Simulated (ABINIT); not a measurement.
# RbH3Pb (Pm-3m): from the cell to the phonon bands, part 3 of 4

How does RbH3Pb (Pm-3m) vibrate, and is this structure a minimum?

ABINIT 10.8.3; DFT PBE, scalar-relativistic, plane waves, PseudoDojo norm-conserving pseudopotentials.

So far. Step 5 (Relaxation): The volume changes by -0.0 % in this run and stands -18.9 % from the first cell. Step 8 (Linear response at Γ): The acoustic modes at Γ come out as far as 0.4 cm⁻¹ from zero, where they should vanish, a small numerical error; the Born charges miss their sum rule by 4.8 e, too much: mesh or cutoff is short for the field response. The lowest optical mode is imaginary, 1071i cm⁻¹, an instability at this level and on this k mesh. The relaxed cell has a = 4.685 Å (conventional setting).

The structure was built from a prototype and need not be the compound's stable phase.

## Step 10: Interpolated phonon bands

anaddb transforms the dynamical matrices to force constants, with the dipole-dipole part treated apart, and back along the path; points of the mesh come back as solved, but for the sum rule and, in polar crystals, the LO-TO term at Γ; the rest is interpolation.

File anaddb.abi:

```
ddb_filepath "all_DDB"
output_file "anaddb.abo"
outdata_prefix "anaddb"
ifcflag 1
ngqpt 2 2 2
nqshft 1
q1shft 0.0 0.0 0.0
asr 1
chneut 1
dipdip 1
dipquad 0
quadquad 0
enunit 0
eivec 0
nph1l 62
qph1l 
    0.0 5.0d-06 0.0 1.0
    0.0 0.05 0.0 1.0
    0.0 0.1 0.0 1.0
    0.0 0.15 0.0 1.0
    0.0 0.2 0.0 1.0
    0.0 0.25 0.0 1.0
    0.0 0.3 0.0 1.0
    0.0 0.35 0.0 1.0
    0.0 0.4 0.0 1.0
    0.0 0.45 0.0 1.0
    0.0 0.5 0.0 1.0
    0.05 0.5 0.0 1.0
    0.1 0.5 0.0 1.0
    0.15 0.5 0.0 1.0
    0.2 0.5 0.0 1.0
    0.25 0.5 0.0 1.0
    0.3 0.5 0.0 1.0
    0.35 0.5 0.0 1.0
    0.4 0.5 0.0 1.0
    0.45 0.5 0.0 1.0
    0.5 0.5 0.0 1.0
    0.45 0.45 0.0 1.0
    0.4 0.4 0.0 1.0
    0.35 0.35 0.0 1.0
    0.3 0.3 0.0 1.0
    0.25 0.25 0.0 1.0
    0.2 0.2 0.0 1.0
    0.15 0.15 0.0 1.0
    0.1 0.1 0.0 1.0
    0.05 0.05 0.0 1.0
    5.0d-06 5.0d-06 5.0d-06 1.0
    0.05 0.05 0.05 1.0
    0.1 0.1 0.1 1.0
    0.15 0.15 0.15 1.0
    0.2 0.2 0.2 1.0
    0.25 0.25 0.25 1.0
    0.3 0.3 0.3 1.0
    0.35 0.35 0.35 1.0
    0.4 0.4 0.4 1.0
    0.45 0.45 0.45 1.0
    0.5 0.5 0.5 1.0
    0.45 0.5 0.45 1.0
    0.4 0.5 0.4 1.0
    0.35 0.5 0.35 1.0
    0.3 0.5 0.3 1.0
    0.25 0.5 0.25 1.0
    0.2 0.5 0.2 1.0
    0.15 0.5 0.15 1.0
    0.1 0.5 0.1 1.0
    0.05 0.5 0.05 1.0
    0.0 0.5 0.0 1.0
    0.5 0.5 0.5 1.0
    0.5 0.5 0.45 1.0
    0.5 0.5 0.4 1.0
    0.5 0.5 0.35 1.0
    0.5 0.5 0.3 1.0
    0.5 0.5 0.25 1.0
    0.5 0.5 0.2 1.0
    0.5 0.5 0.15 1.0
    0.5 0.5 0.1 1.0
    0.5 0.5 0.05 1.0
    0.5 0.5 0.0 1.0
```

File mrgddb.in:

```
all_DDB
merged
4
dfpt_gammao_DS2_DDB
dfpt_qo_DS1_DDB
dfpt_qo_DS2_DDB
dfpt_qo_DS3_DDB
```

Started as:

```console
$ mrgddb < mrgddb.in > mrgddb.log
$ OMP_NUM_THREADS=1 anaddb anaddb.abi > anaddb.log
```

anaddb.abo, the main output file:

```text
[banners, grids, parts of the stress and lines that vanish by symmetry left out]
-outvars_anaddb: echo values of input variables ----------------------

 Flags :
[...]
Dielectric Tensor and Effective Charges
[...]
Effective charge tensors after
[...]
Phonon wavevector (reduced coordinates) :  0.00000  0.00001  0.00000
 Phonon energies in Hartree :
[...]
Phonon frequencies in cm-1    :
- -1.071176E+03 -1.071176E+03 -3.363332E+01  0.000000E+00  0.000000E+00
-  0.000000E+00  4.757301E+01  4.757301E+01  1.349632E+02  1.584328E+02
-  1.584328E+02  1.584328E+02  2.893130E+02  2.893130E+02  5.397675E+02
[...]
Phonon wavevector (reduced coordinates) :  0.00000  0.05000  0.00000
 Phonon energies in Hartree :
[...]
Phonon frequencies in cm-1    :
- -1.070486E+03 -1.070486E+03 -1.053396E+01  4.889992E+00  4.889992E+00
-  1.796142E+01  4.750460E+01  4.750460E+01  1.607776E+02  1.607776E+02
-  1.635516E+02  1.689829E+02  2.893544E+02  2.893544E+02  5.498951E+02
[...]
Phonon wavevector (reduced coordinates) :  0.00000  0.10000  0.00000
 Phonon energies in Hartree :
[...]
Phonon frequencies in cm-1    :
- -1.068477E+03 -1.068477E+03  9.636760E+00  9.636760E+00  1.657159E+01
-  3.714485E+01  4.729097E+01  4.729097E+01  1.674718E+02  1.674718E+02
-  1.775722E+02  2.362128E+02  2.894343E+02  2.894343E+02  5.827750E+02
[...]
Phonon wavevector (reduced coordinates) :  0.00000  0.15000  0.00000
 Phonon energies in Hartree :
[...]
Phonon frequencies in cm-1    :
- -1.065336E+03 -1.065336E+03  1.414312E+01  1.414312E+01  2.573020E+01
-  4.574007E+01  4.691175E+01  4.691175E+01  1.776284E+02  1.776284E+02
-  1.974330E+02  2.894247E+02  2.894247E+02  2.929139E+02  6.412400E+02
[...]
Phonon wavevector (reduced coordinates) :  0.00000  0.20000  0.00000
 Phonon energies in Hartree :
[...]
Phonon frequencies in cm-1    :
- -1.061358E+03 -1.061358E+03  1.836409E+01  1.836409E+01  3.300504E+01
-  4.634335E+01  4.634335E+01  5.217249E+01  1.901041E+02  1.901041E+02
[...]
Phonon wavevector (reduced coordinates) :  0.00000  0.25000  0.00000
 Phonon energies in Hartree :
[...]
Phonon frequencies in cm-1    :
[...]
Phonon wavevector (reduced coordinates) :  0.00000  0.30000  0.00000
 Phonon energies in Hartree :
[...]
Phonon frequencies in cm-1    :
[...]
Phonon wavevector (reduced coordinates) :  0.00000  0.35000  0.00000
 Phonon energies in Hartree :
[...]
Phonon frequencies in cm-1    :
[...]
Phonon wavevector (reduced coordinates) :  0.00000  0.40000  0.00000
 Phonon energies in Hartree :
[...]
Phonon frequencies in cm-1    :
[...]
Phonon wavevector (reduced coordinates) :  0.00000  0.45000  0.00000
 Phonon energies in Hartree :
[...]
Phonon frequencies in cm-1    :
[...]
Phonon wavevector (reduced coordinates) :  0.00000  0.50000  0.00000
 Phonon energies in Hartree :
[...]
Phonon frequencies in cm-1    :
[...]
Phonon wavevector (reduced coordinates) :  0.05000  0.50000  0.00000
 Phonon energies in Hartree :
[...]
Phonon frequencies in cm-1    :
[...]
Phonon wavevector (reduced coordinates) :  0.10000  0.50000  0.00000
 Phonon energies in Hartree :
[...]
Phonon frequencies in cm-1    :
[...]
Phonon wavevector (reduced coordinates) :  0.15000  0.50000  0.00000
 Phonon energies in Hartree :
[...]
Phonon frequencies in cm-1    :
[...]
Phonon frequencies in cm-1    :
[...]
Phonon wavevector (reduced coordinates) :  0.25000  0.25000  0.25000
 Phonon energies in Hartree :
[...]
Phonon frequencies in cm-1    :
[...]
-  6.620345E+01  1.073932E+02  1.073932E+02  1.098324E+02  2.490695E+02
-  2.490695E+02  4.144422E+02  4.170615E+02  4.170615E+02  5.584988E+02
  Phonon wavevector (reduced coordinates) :  0.30000  0.30000  0.30000
 Phonon energies in Hartree :
[...]
Phonon frequencies in cm-1    :
- -1.681926E+02 -1.681926E+02  2.726610E+01  4.540486E+01  4.540486E+01
-  6.554908E+01  7.143756E+01  1.083590E+02  1.083590E+02  4.004007E+02
-  4.004007E+02  4.513908E+02  5.768385E+02  5.768385E+02  6.820228E+02
  Phonon wavevector (reduced coordinates) :  0.35000  0.35000  0.35000
 Phonon energies in Hartree :
[...]
Phonon frequencies in cm-1    :
- -1.282083E+02 -1.282083E+02 -6.650543E+01  3.453899E+01  4.499508E+01
[...]
Phonon wavevector (reduced coordinates) :  0.40000  0.40000  0.40000
 Phonon energies in Hartree :
[...]
Phonon frequencies in cm-1    :
[...]
Phonon wavevector (reduced coordinates) :  0.45000  0.45000  0.45000
 Phonon energies in Hartree :
[...]
Phonon frequencies in cm-1    :
[...]
Phonon wavevector (reduced coordinates) :  0.50000  0.50000  0.50000
 Phonon energies in Hartree :
[...]
Phonon wavevector (reduced coordinates) :  0.50000  0.50000  0.05000
 Phonon energies in Hartree :
[...]
Phonon frequencies in cm-1    :
[...]
Phonon wavevector (reduced coordinates) :  0.50000  0.50000  0.00000
 Phonon energies in Hartree :
[...]
Phonon frequencies in cm-1    :
[...]
-  4.706491E+01  6.807417E+01  6.807417E+01  2.638901E+02  2.638901E+02
-  2.893934E+02  2.893934E+02  5.506687E+02  1.021191E+03  1.058507E+03
-
```

Wall time 5.1 s (1 thread of Arm Neoverse V1, shared host).

Read from the output:

```
lowest frequency on the path : -1071 cm⁻¹
```

Anaddb, dipole-dipole term. Phonon branches along the path, in cm⁻¹:

```tsv
point	branch 1	branch 2	branch 3	branch 4	branch 12	branch 13	branch 14	branch 15
Γ	-1071	-1071	-34	0	158	289	289	540
halfway	-1057	-1057	22	22	288	288	349	804
X	-1042	-1042	36	36	273	304	374	1043
halfway	-1044	-251	-80	39	299	368	488	1031
M	-1045	-124	29	29	289	551	1021	1058
halfway	-1050	-463	31	32	290	374	426	669
Γ	-1071	-1071	-34	0	158	289	289	540
halfway	-393	-393	14	45	414	417	417	558
R	-143	-143	-143	47	479	1001	1059	1059
halfway	-307	-132	-98	37	399	441	469	1029
X	-1042	-1042	36	36	273	304	374	1043
jump to R	-143	-143	-143	47	479	1001	1059	1059
halfway	-174	-134	-62	-62	424	516	1018	1059
M	-1045	-124	29	29	289	551	1021	1058
```

The path dips to 1071i cm⁻¹.

## Step 11: Density of states

Sums over the zone need many more wavevectors than were solved, so the interpolation is sampled on a dense mesh.

File anaddb.abi:

```
ddb_filepath "all_DDB"
output_file "anaddb.abo"
outdata_prefix "anaddb"
ifcflag 1
ngqpt 2 2 2
nqshft 1
q1shft 0.0 0.0 0.0
asr 1
chneut 1
dipdip 1
dipquad 0
quadquad 0
prtdos 2
ng2qpt 10 10 10
dosdeltae 4.5563e-06
ntemper 11
temperinc 100.0
tempermin 0.0
```

Started as:

```console
$ OMP_NUM_THREADS=1 anaddb anaddb.abi > anaddb.log
```

anaddb.abo, the main output file:

```text
-outvars_anaddb: echo values of input variables ----------------------

 Flags :
     ifcflag         1
 Miscellaneous information :
         asr         1
 Interatomic Force Constants Inputs :
      dipdip         1
     dipquad         0
    quadquad         0
      ifcana         0
      ifcout         0
 Description of grid 1 :
        brav         1
       ngqpt         2         2         2
      nqshft         1
      q1shft
                     0.00000000E+00  0.00000000E+00  0.00000000E+00
 Phonon DOS information :
   dosdeltae  4.55630000E-06
    dossmear  4.55633525E-06
 Description of grid 2 (Fourier interp. or BZ sampling):
      ng2qpt        10        10        10
      ngrids         4
      q2shft         0.00000000E+00  0.00000000E+00  0.00000000E+00

================================================================================

 read the DDB information and perform some checks

  ==== Info on the Cryst% object ====
 Real(R)+Recip(G) space primitive vectors, cartesian coordinates (Bohr,Bohr^-1):
 R(1)=  8.8529180  0.0000000  0.0000000  G(1)=  0.1129571  0.0000000  0.0000000
 R(2)=  0.0000000  8.8529180  0.0000000  G(2)=  0.0000000  0.1129571  0.0000000
 R(3)=  0.0000000  0.0000000  8.8529180  G(3)=  0.0000000  0.0000000  0.1129571
 Unit cell volume ucvol=  6.9383998E+02 bohr^3
 Angles (23,13,12)=  9.00000000E+01  9.00000000E+01  9.00000000E+01 degrees
 Time-reversal symmetry is present
 Reduced atomic positions [iatom, xred, symbol]:
    1)    0.0000000  0.0000000  0.0000000  Rb
    2)    0.5000000  0.5000000  0.5000000  Pb
    3)    0.5000000  0.5000000  0.0000000   H
    4)    0.5000000  0.0000000  0.5000000   H
    5)    0.0000000  0.5000000  0.5000000   H

 DDB file with 4 blocks has been read.

================================================================================

 Dielectric Tensor and Effective Charges

 anaddb : Zero the imaginary part of the Dynamical Matrix at Gamma,
   and impose the ASR on the effective charges

 The violation of the charge neutrality conditions
 by the effective charges is as follows :
    atom        electric field
 displacement     direction
       1               1       -4.778871        0.000000
       1               2        0.000000        0.000000
       1               3        0.000000        0.000000
       2               1        0.000000        0.000000
       2               2       -4.778871        0.000000
       2               3        0.000000        0.000000
       3               1        0.000000        0.000000
       3               2        0.000000        0.000000
       3               3       -4.778871        0.000000

 Effective charge tensors after
 imposition of the charge neutrality (if requested by user),
 and eventual restriction to some part :
   atom    displacement
         1         1    3.037404E+00    0.000000E+00    0.000000E+00
         1         2    0.000000E+00    3.037404E+00    0.000000E+00
         1         3    0.000000E+00    0.000000E+00    3.037404E+00
         2         1    8.042930E+00    0.000000E+00    0.000000E+00
         2         2    0.000000E+00    8.042930E+00    0.000000E+00
         2         3    0.000000E+00    0.000000E+00    8.042930E+00
         3         1    3.578360E+00    0.000000E+00    0.000000E+00
         3         2    0.000000E+00    3.578360E+00    0.000000E+00
         3         3    0.000000E+00    0.000000E+00   -1.823705E+01
         4         1    3.578360E+00    0.000000E+00    0.000000E+00
         4         2    0.000000E+00   -1.823705E+01    0.000000E+00
         4         3    0.000000E+00    0.000000E+00    3.578360E+00
         5         1   -1.823705E+01    0.000000E+00    0.000000E+00
         5         2    0.000000E+00    3.578360E+00    0.000000E+00
         5         3    0.000000E+00    0.000000E+00    3.578360E+00
 Now, the imaginary part of the dynamical matrix is zeroed

================================================================================

 Calculation of the interatomic forces

       Homogeneous q point set in the B.Z.
 Grid q points  :        8
  1)   0.00000000E+00  0.00000000E+00  0.00000000E+00
  2)   5.00000000E-01  0.00000000E+00  0.00000000E+00
  3)   0.00000000E+00  5.00000000E-01  0.00000000E+00
  4)   5.00000000E-01  5.00000000E-01  0.00000000E+00
  5)   0.00000000E+00  0.00000000E+00  5.00000000E-01
  6)   5.00000000E-01  0.00000000E+00  5.00000000E-01
  7)   0.00000000E+00  5.00000000E-01  5.00000000E-01
  8)   5.00000000E-01  5.00000000E-01  5.00000000E-01

 The interatomic forces have been obtained

================================================================================

 Calculation of phonon density of states

 Average speed of sound partial sums:     0.9217225048E-03 (at units)
-                                   =           2.0164 [km/s]

 Debye frequency from partial sums:     0.4058174696E-03 (Ha)
-                                 =     0.2670150679E+01 (THz)
-Debye temperature from partial sums:     0.1281470215E+03 (K)

 Average speed of sound:     0.7257702581E-04 (at units)
-                      =           0.1588 [km/s]

 Debye frequency from DOS:     0.3195432986E-04 (Ha)
-                        =     0.2102493904E+00 (THz)
-Debye temperature from DOS:     0.1009037931E+02 (K)

-
```

Elapsed: 27 s, on 1 thread.

Numbers from this step:

```
share of modes beyond 3i cm⁻¹ on the dense interpolated mesh : 0.1718
```

The phonon density of states has structure finer than the step of the table below, so its rows give means over 100 cm⁻¹, whole bins alone (the curve runs from -1101 to 1083 cm⁻¹). Peaks (cm⁻¹: height): 46.8: 0.152.

Tetrahedra. Table of phonon density of states by wavenumber; means over each step:

```tsv
wavenumber (cm⁻¹)	phonon density of states (1/cm⁻¹/cell)
-1000	0.00499
-900	0.00219
-800	0.00151
-700	0.00143
-600	0.00145
-500	9.8e-4
-400	9.3e-4
-300	9.0e-4
-200	0.00113
-100	0.00559
0	0.0320
100	0.0308
200	0.0161
300	0.0157
400	0.0107
500	0.00722
600	0.00299
700	0.00187
800	0.00206
900	0.00297
1000	0.00541
```

(Part 3 of 4 ends here.)

[Host names and launcher messages were left out of these logs when they were recorded.]

[Logs are printed without paths, hosts, clocks, repeated set-up lines and the standing remarks that a program may print on its own settings, such as how far it seeks lower states.]

[Hosts, paths, dates, database ids (printed as entryN), source tags and the programs' standing remarks are cut or masked in the printed files.]
